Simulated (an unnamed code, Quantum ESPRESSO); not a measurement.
# Ag(100), 5 layers: capacitance across a vacuum gap, part 4 of 6

How does the Fermi level of Ag(100), 5 layers move as charge is added against a counter-electrode?

Quantum ESPRESSO 7.5; plane-wave DFT, PBE, GBRV ultrasoft pseudopotentials; geometry by the unnamed code with PAW datasets.

So far. Step 8 (Self-consistent run: charge 0.0502 e): The electrode's potential over the Fermi level goes from 7.225 to 10.252 eV, the far face's from 4.264 to 4.267 eV. Step 8 (Self-consistent run: charge 0.0502 e): Gauss's law asks for a slope of 180.95 q/A = 1.086 eV/Å in the gap; the run gives 1.087.

## Step 10: Ground state: constant Fermi level -4.5 eV

GC-SCF turns the question round: the Fermi level is set (gcscf_mu, against the electrode) and the charge is found.

Contents of mu0.in:

```
&control
  prefix = 'mu0'
  outdir = './out'
  pseudo_dir = './pseudo'
  calculation = 'scf'
  tprnfor = .true.
/
&system
  ibrav = 0
  nat = 5
  ntyp = 1
  ecutwfc = 40
  ecutrho = 200
  occupations = 'smearing'
  smearing = 'mv'
  degauss = 0.02
  assume_isolated = 'esm'
  esm_bc = 'bc3'
  lgcscf = .true.
  gcscf_mu = -4.5
  gcscf_conv_thr = 0.001
/
&electrons
  conv_thr = 1e-09
  mixing_beta = 0.2
  electron_maxstep = 160
  mixing_mode = 'TF'
  diagonalization = 'rmm-davidson'
  diago_rmm_conv = .false.
  diago_full_acc = .true.
/
ATOMIC_SPECIES
  Ag  107.8682  ag_pbe_v1.4.uspp.F.UPF
CELL_PARAMETERS angstrom
  2.89206673510000 0.00000000000000 0.00000000000000
  0.00000000000000 2.89206673510000 0.00000000000000
  0.00000000000000 0.00000000000000 23.18000000000000
ATOMIC_POSITIONS crystal
  Ag  0.000000000000 0.000000000000 -0.157043908023
  Ag  0.500000000000 0.500000000000 -0.068821302323
  Ag  0.000000000000 0.000000000000 0.019401303377
  Ag  0.500000000000 0.500000000000 0.110498445381
  Ag  -0.000000000000 0.000000000000 0.200184546505
K_POINTS automatic
  8 8 1 0 0 0
```

Launch:

```sh
$ OMP_NUM_THREADS=1 mpirun -n 4 pw.x -nk 4 -in mu0.in > mu0.out
```

Output:

```text
[banner, memory and clock lines left out]
Program PWSCF v.7.5 starts
[citation notice left out]

[...]
Message from routine iosys:
[...]
Message from routine setup:
[...]
bravais-lattice index     =            0
     lattice parameter (alat)  =       5.4652  a.u.
     unit-cell volume          =    1308.3582 (a.u.)^3
     number of atoms/cell      =            5
     number of atomic types    =            1
     number of electrons       =        95.00
     number of Kohn-Sham states=           58
     kinetic-energy cutoff     =      40.0000  Ry
     charge density cutoff     =     200.0000  Ry
     scf convergence threshold =      1.0E-09
     mixing beta               =       0.2000
     number of iterations used =            8  TF        mixing
     Exchange-correlation=  SLA  PW   PBX  PBC
                           (   1   4   3   4   0   0   0)

     Effective Screening Medium Method
     Boundary Conditions: Vacuum-Slab-Metal
     total charge in unit cell        =   0.0000
     grid points for fit at edges     =        4

     >>>>> Grand-Canonical SCF is activated <<<<<
     Initial Total Charge  =     0.000000 e
     Target Fermi Energy   =    -4.500000 eV
     Thr. of Fermi Energy  =     0.001000 eV
     Wave-shift of Kerker  =     0.400000 bohr^-1
     Wave-shift of Hartree =     1.500000 bohr^-1
     Mixing Rate of Fermi  =     0.050000

[...]
PseudoPot. # 1 for Ag read from file:
     ./pseudo/ag_pbe_v1.4.uspp.F.UPF
     Pseudo is Ultrasoft + core correction, Zval = 19.0
     Generated by new atomic code, or converted to UPF format
     Using radial grid of  887 points,  6 beta functions with:
                l(1) =   0
                l(2) =   0
                l(3) =   1
                l(4) =   1
                l(5) =   2
                l(6) =   2
     Q(r) pseudized with  6 coefficients,  rinner =    1.300   1.300   1.300
                                                       1.300   1.300

     atomic species   valence    mass     pseudopotential
     Ag               19.00   107.86820     Ag( 1.00)

      8 Sym. Ops. (no inversion) found

[...]
number of k points=    15  Marzari-Vanderbilt smearing, width (Ry)=  0.0200
[...]
Dense  grid:    62669 G-vectors     FFT dimensions: (  25,  25, 200)

     Smooth grid:    44649 G-vectors     FFT dimensions: (  24,  24, 180)

     Initial potential from superposition of free atoms

     starting charge      92.4998, renormalised to      95.0000

     negative rho (up, down):  2.911E-03 0.000E+00
     Starting wfcs are   65 randomized atomic wfcs

     Self-consistent Calculation

     iteration #  1     ecut=    40.00 Ry     beta= 0.20
     Davidson diagonalization with overlap
     ethr =  1.00E-05,  avg # of iterations = 73.7

     negative rho (up, down):  4.054E-03 0.000E+00

     total energy              =   -1478.39164883 Ry
     estimated scf accuracy    <       3.52045852 Ry

     total charge of GC-SCF    =       0.00795333 e
     the Fermi energy          =      -0.58078047 eV
                        (error :       3.91921953 eV)

     iteration #  2     ecut=    40.00 Ry     beta= 0.20
[...]
negative rho (up, down):  8.952E-03 0.000E+00

[...]
total energy              =   -1477.76043692 Ry
     estimated scf accuracy    <       1.10105901 Ry

     total charge of GC-SCF    =       0.01100635 e
     the Fermi energy          =      -3.42882342 eV
                        (error :       1.07117658 eV)

     iteration #  3     ecut=    40.00 Ry     beta= 0.20
     RMM-DIIS diagonalization
     c_bands:  1 eigenvalues not converged
     c_bands:  1 eigenvalues not converged
[...]
negative rho (up, down):  9.649E-03 0.000E+00

[...]
total energy              =   -1478.04808985 Ry
     estimated scf accuracy    <       0.05465713 Ry

     total charge of GC-SCF    =       0.01123386 e
     the Fermi energy          =      -4.48891223 eV
                        (error :       0.01108777 eV)

     iteration #  4     ecut=    40.00 Ry     beta= 0.20
     RMM-DIIS diagonalization
     c_bands:  1 eigenvalues not converged
[...]
negative rho (up, down):  1.065E-02 0.000E+00

[...]
total energy              =   -1478.03416504 Ry
     estimated scf accuracy    <       0.02714602 Ry

     total charge of GC-SCF    =       0.01037406 e
     the Fermi energy          =      -4.74051792 eV
                        (error :       0.24051792 eV)

     iteration #  5     ecut=    40.00 Ry     beta= 0.20
[...]
negative rho (up, down):  1.072E-02 0.000E+00

[...]
total energy              =   -1478.03999157 Ry
     estimated scf accuracy    <       0.00581903 Ry

     total charge of GC-SCF    =       0.00898738 e
     the Fermi energy          =      -4.86823708 eV
                        (error :       0.36823708 eV)

     iteration #  6     ecut=    40.00 Ry     beta= 0.20
     RMM-DIIS diagonalization
[...]
negative rho (up, down):  1.061E-02 0.000E+00

[...]
total energy              =   -1478.04186486 Ry
     estimated scf accuracy    <       0.00065331 Ry

     total charge of GC-SCF    =       0.00883922 e
     the Fermi energy          =      -4.51843640 eV
                        (error :       0.01843640 eV)

[...]
iteration # 27     ecut=    40.00 Ry     beta= 0.20
     RMM-DIIS diagonalization
     c_bands:  1 eigenvalues not converged
     c_bands:  1 eigenvalues not converged
[...]
negative rho (up, down):  2.350E-03 0.000E+00

[...]
total energy              =   -1478.04212010 Ry
     estimated scf accuracy    <          5.2E-09 Ry

     total charge of GC-SCF    =       0.00206949 e
     the Fermi energy          =      -4.50177749 eV
                        (error :       0.00177749 eV)

     iteration # 28     ecut=    40.00 Ry     beta= 0.20
     RMM-DIIS diagonalization
     c_bands:  2 eigenvalues not converged
     c_bands:  1 eigenvalues not converged
     c_bands:  2 eigenvalues not converged
     c_bands:  3 eigenvalues not converged
[...]
negative rho (up, down):  2.336E-03 0.000E+00

[...]
total energy              =   -1478.04211607 Ry
     estimated scf accuracy    <          3.2E-09 Ry

     total charge of GC-SCF    =       0.00205321 e
     the Fermi energy          =      -4.50032003 eV
                        (error :       0.00032003 eV)

     iteration # 29     ecut=    40.00 Ry     beta= 0.20
     RMM-DIIS diagonalization
     c_bands:  1 eigenvalues not converged
     c_bands:  1 eigenvalues not converged
     c_bands:  2 eigenvalues not converged
     c_bands:  3 eigenvalues not converged
[...]
negative rho (up, down):  2.333E-03 0.000E+00

[...]
total energy              =   -1478.04204920 Ry
     estimated scf accuracy    <          1.2E-09 Ry

     total charge of GC-SCF    =       0.00204406 e
     the Fermi energy          =      -4.50022549 eV
                        (error :       0.00022549 eV)

     iteration # 30     ecut=    40.00 Ry     beta= 0.20
[...]
negative rho (up, down):  2.335E-03 0.000E+00

[...]
End of self-consistent calculation

          k = 0.0000 0.0000 0.0000 (  5681 PWs)   bands (ev):

   -96.4751 -96.4367 -96.3798 -96.1985 -96.1852 -59.9661 -59.9182 -59.9120
   -59.9120 -59.8734 -59.8734 -59.8356 -59.8022 -59.8022 -59.6623 -59.6481
   -59.6403 -59.6403 -59.6272 -59.6272 -11.8046 -10.9642 -10.6659 -10.5697
   -10.2903 -10.2701 -10.0893  -9.8537  -9.5269  -9.3204  -9.0473  -9.0473
    -8.6886  -8.6886  -8.4723  -8.3188  -8.1399  -8.1399  -8.1004  -8.0862
    -7.9399  -7.6697  -7.6514  -7.6514  -7.5020  -7.4390  -7.3255  -7.3255
    -6.4170  -4.3654  -3.1822  -1.0063  -0.3118   0.5137   2.2060   3.1121
     5.2965   5.8296

          k = 0.0000 0.1250 0.0000 (  5623 PWs)   bands (ev):

   -96.4742 -96.4358 -96.3790 -96.1977 -96.1844 -59.9635 -59.9283 -59.9148
   -59.9105 -59.8872 -59.8720 -59.8342 -59.8129 -59.8016 -59.6614 -59.6520
   -59.6472 -59.6393 -59.6389 -59.6262 -11.5018 -10.7309 -10.5384 -10.3806
   -10.2154 -10.0363  -9.9952  -9.6368  -9.4181  -9.2099  -9.1066  -8.9978
    -8.9160  -8.7196  -8.5855  -8.3451  -8.2981  -8.2058  -8.1938  -8.1578
    -7.9120  -7.8647  -7.7609  -7.6165  -7.5896  -7.4578  -7.4264  -7.3161
    -5.8770  -3.8897  -2.5641  -0.7266  -0.0048   0.7695   2.4910   3.2823
     4.6503   5.5765

[...]
the Fermi energy is    -4.5002 ev

!    total energy              =   -1478.04192533 Ry
     estimated scf accuracy    <          4.9E-10 Ry

!    total charge of GC-SCF    =       0.00203066 e
     smearing contrib. (-TS)   =       0.00034814 Ry
     internal energy E=F+TS    =   -1478.04227347 Ry

     The total energy is F=E-TS. E is the sum of the following terms:
     one-electron contribution = -135599.88872510 Ry
     hartree contribution      =   67772.89133736 Ry
     xc contribution           =    -144.82839831 Ry
     ewald contribution        =   66493.78418420 Ry
     pot.stat. contrib. (-muN) =      -0.00067163 Ry

     convergence has been achieved in  30 iterations

     negative rho (up, down):  2.335E-03 0.000E+00

     Forces acting on atoms (cartesian axes, Ry/au):

     atom    1 type  1   force =     0.00000000    0.00000000   -0.00442449
     atom    2 type  1   force =     0.00000000    0.00000000   -0.00394708
     atom    3 type  1   force =     0.00000000    0.00000000    0.00769432
     atom    4 type  1   force =     0.00000000    0.00000000    0.00022733
     atom    5 type  1   force =     0.00000000    0.00000000    0.00013962

     Total force =     0.009717     Total SCF correction =     0.000555

[...]
```

Hardware: 4 MPI ranks of Arm Neoverse V2, shared host.

This step gave:

| Quantity | Value |
| --- | --- |
| Fermi energy | -4.500 eV |
| charge found by GC-SCF | 0.002031 e |
| vacuum line at the lower end of the cell, over the Fermi level | 4.262 eV |
| slope of the potential above | 0.04404 eV/Å |
| vacuum line at the upper end of the cell, over the Fermi level | 4.500 eV |

The potential energy, planar mean oscillates, so the rows of the table below give means over windows of 2.09 Å about each position, cut where the curve ends. Its maxima inside the range that stand out by 2 % of the span (Å: eV): -2.7: -0.807, -0.6: -0.735, 1.5: -0.244, 3.6: -0.503. Its minima: -3.6: -18.9, -1.6: -19.2, 0.5: -19.0, 2.5: -19.2, 4.6: -19.0.

Electrostatic potential energy of an electron; zero at the Fermi level. The potential energy, planar mean by z; means over each step:

```csv
z (Å),"potential energy, planar mean (eV)"
-10.54,4.26
-8.46,4.26
-6.37,4.16
-4.28,-6.21
-2.19,-8.89
-0.10,-8.78
1.99,-8.44
4.08,-8.57
6.17,2.06
8.26,4.34
10.35,4.45
```

Gauss's law asks for a slope of 180.95 q/A = 0.044 eV/Å in the gap; the run gives 0.044.

## Step 11: Ground state: constant Fermi level -5.0 eV

mu1.in is the input of step 10 with these lines changed:

```diff
@@ -1,3 +1,3 @@
 &control
-  prefix = 'mu0'
+  prefix = 'mu1'
   outdir = './out'
@@ -19,3 +19,3 @@
   lgcscf = .true.
-  gcscf_mu = -4.5
+  gcscf_mu = -5.0
   gcscf_conv_thr = 0.001
```

Launch:

```sh
$ OMP_NUM_THREADS=1 mpirun -n 4 pw.x -nk 4 -in mu1.in > mu1.out
```

Output:

```text
[banner, memory and clock lines left out]
Program PWSCF v.7.5 starts
[...]
Message from routine iosys:
[...]
Message from routine setup:
[...]
number of electrons       =        95.00
     number of Kohn-Sham states=           58
     kinetic-energy cutoff     =      40.0000  Ry
     charge density cutoff     =     200.0000  Ry
[...]
number of k points=    15  Marzari-Vanderbilt smearing, width (Ry)=  0.0200
[...]
Dense  grid:    62669 G-vectors     FFT dimensions: (  25,  25, 200)
[...]
negative rho (up, down):  2.911E-03 0.000E+00
     Starting wfcs are   65 randomized atomic wfcs
[...]
negative rho (up, down):  4.106E-03 0.000E+00
[...]
estimated scf accuracy    <       3.55324839 Ry
[...]
the Fermi energy          =      -0.60578047 eV
[...]
negative rho (up, down):  8.805E-03 0.000E+00
[...]
estimated scf accuracy    <       1.09746586 Ry
[...]
the Fermi energy          =      -3.74877893 eV
[...]
negative rho (up, down):  9.492E-03 0.000E+00
[...]
estimated scf accuracy    <       0.05786863 Ry
[...]
the Fermi energy          =      -4.75177808 eV
[...]
negative rho (up, down):  1.041E-02 0.000E+00
[...]
estimated scf accuracy    <       0.02779657 Ry
[...]
the Fermi energy          =      -5.07231739 eV
[...]
negative rho (up, down):  1.043E-02 0.000E+00
[...]
estimated scf accuracy    <       0.00699594 Ry
[...]
the Fermi energy          =      -5.33841806 eV
[...]
negative rho (up, down):  1.032E-02 0.000E+00
[...]
estimated scf accuracy    <       0.00064139 Ry
[...]
the Fermi energy          =      -4.98049566 eV
[...]
negative rho (up, down):  1.036E-02 0.000E+00
[...]
estimated scf accuracy    <       0.00062668 Ry
[...]
the Fermi energy          =      -5.02925689 eV
[...]
negative rho (up, down):  9.682E-03 0.000E+00
[...]
estimated scf accuracy    <       0.00015078 Ry
[...]
the Fermi energy          =      -5.19714910 eV
[...]
negative rho (up, down):  9.483E-03 0.000E+00
[...]
estimated scf accuracy    <       0.00006257 Ry
[...]
the Fermi energy          =      -5.09651575 eV
[...]
negative rho (up, down):  8.308E-03 0.000E+00
[...]
estimated scf accuracy    <       0.00004653 Ry
[...]
the Fermi energy          =      -5.08801555 eV
[...]
negative rho (up, down):  7.782E-03 0.000E+00
[...]
estimated scf accuracy    <       0.00001593 Ry
[...]
the Fermi energy          =      -5.05202754 eV
[...]
negative rho (up, down):  6.961E-03 0.000E+00
[...]
estimated scf accuracy    <       0.00000531 Ry
[...]
the Fermi energy          =      -5.05243751 eV
[...]
negative rho (up, down):  5.897E-03 0.000E+00
[...]
estimated scf accuracy    <       0.00000296 Ry
[...]
the Fermi energy          =      -5.04304602 eV
[...]
negative rho (up, down):  5.547E-03 0.000E+00
[...]
estimated scf accuracy    <       0.00000161 Ry
[...]
the Fermi energy          =      -5.03608316 eV
[...]
negative rho (up, down):  4.873E-03 0.000E+00
[...]
estimated scf accuracy    <       0.00000123 Ry
[...]
the Fermi energy          =      -5.03366863 eV
[...]
negative rho (up, down):  4.369E-03 0.000E+00
[...]
estimated scf accuracy    <       0.00000063 Ry
[...]
the Fermi energy          =      -5.02777968 eV
[...]
negative rho (up, down):  4.169E-03 0.000E+00
[...]
estimated scf accuracy    <       0.00000034 Ry
[...]
the Fermi energy          =      -5.02364919 eV
[...]
negative rho (up, down):  3.717E-03 0.000E+00
[...]
estimated scf accuracy    <       0.00000028 Ry
[...]
the Fermi energy          =      -5.02227056 eV
[...]
negative rho (up, down):  3.394E-03 0.000E+00
[...]
estimated scf accuracy    <       0.00000016 Ry
[...]
the Fermi energy          =      -5.01894948 eV
[...]
negative rho (up, down):  3.250E-03 0.000E+00
[...]
estimated scf accuracy    <       0.00000010 Ry
[...]
the Fermi energy          =      -5.01533768 eV
[...]
negative rho (up, down):  2.939E-03 0.000E+00
[...]
estimated scf accuracy    <       0.00000008 Ry
[...]
the Fermi energy          =      -5.01336851 eV
[...]
negative rho (up, down):  2.766E-03 0.000E+00
[...]
estimated scf accuracy    <       0.00000004 Ry
[...]
the Fermi energy          =      -5.00954830 eV
[...]
negative rho (up, down):  2.652E-03 0.000E+00
[...]
estimated scf accuracy    <       0.00000002 Ry
[...]
the Fermi energy          =      -5.00673516 eV
[...]
negative rho (up, down):  2.616E-03 0.000E+00
[...]
estimated scf accuracy    <       0.00000002 Ry
[...]
the Fermi energy          =      -5.00435005 eV
[...]
negative rho (up, down):  2.503E-03 0.000E+00
[...]
estimated scf accuracy    <       0.00000001 Ry
[...]
the Fermi energy          =      -5.00398263 eV
[...]
negative rho (up, down):  2.415E-03 0.000E+00
[...]
estimated scf accuracy    <          6.6E-09 Ry
[...]
the Fermi energy          =      -5.00241257 eV
[...]
negative rho (up, down):  2.369E-03 0.000E+00
[...]
estimated scf accuracy    <          3.7E-09 Ry
[...]
the Fermi energy          =      -5.00089877 eV
[...]
negative rho (up, down):  2.355E-03 0.000E+00
[...]
the Fermi energy is    -5.0005 ev
!    total energy              =   -1478.04207300 Ry
     estimated scf accuracy    <          9.3E-10 Ry
!    total charge of GC-SCF    =       0.00631124 e
     smearing contrib. (-TS)   =       0.00037417 Ry
     internal energy E=F+TS    =   -1478.04244717 Ry
[...]
one-electron contribution = -135596.39723586 Ry
     hartree contribution      =   67769.39989118 Ry
     xc contribution           =    -144.82696735 Ry
     ewald contribution        =   66493.78418420 Ry
[...]
convergence has been achieved in  28 iterations
     negative rho (up, down):  2.355E-03 0.000E+00
[...]
Total force =     0.009683     Total SCF correction =     0.000532
[...]
```

Read from the output:

```
Fermi energy                                                   : -5.000 eV
charge found by GC-SCF                                         : 0.006311 e
vacuum line at the lower end of the cell, over the Fermi level : 4.260 eV
slope of the potential above                                   : 0.1368 eV/Å
vacuum line at the upper end of the cell, over the Fermi level : 5.001 eV
```

Gauss's law asks for a slope of 180.95 q/A = 0.137 eV/Å in the gap; the run gives 0.137.

(Continued in part 5 of 6.)

[Logs are printed without paths, hosts, clocks, repeated set-up lines and the standing remarks that a program may print on its own settings, such as how far it seeks lower states.]

[Hosts, paths, dates, database ids (printed as entryN), source tags and the programs' standing remarks are cut or masked in the printed files.]

[Maps of the electrostatic potential energy from the unnamed code leave out the sawtooth potential of an applied field or a dipole correction, so their vacuum need not be flat; planar profiles and work functions include it.]
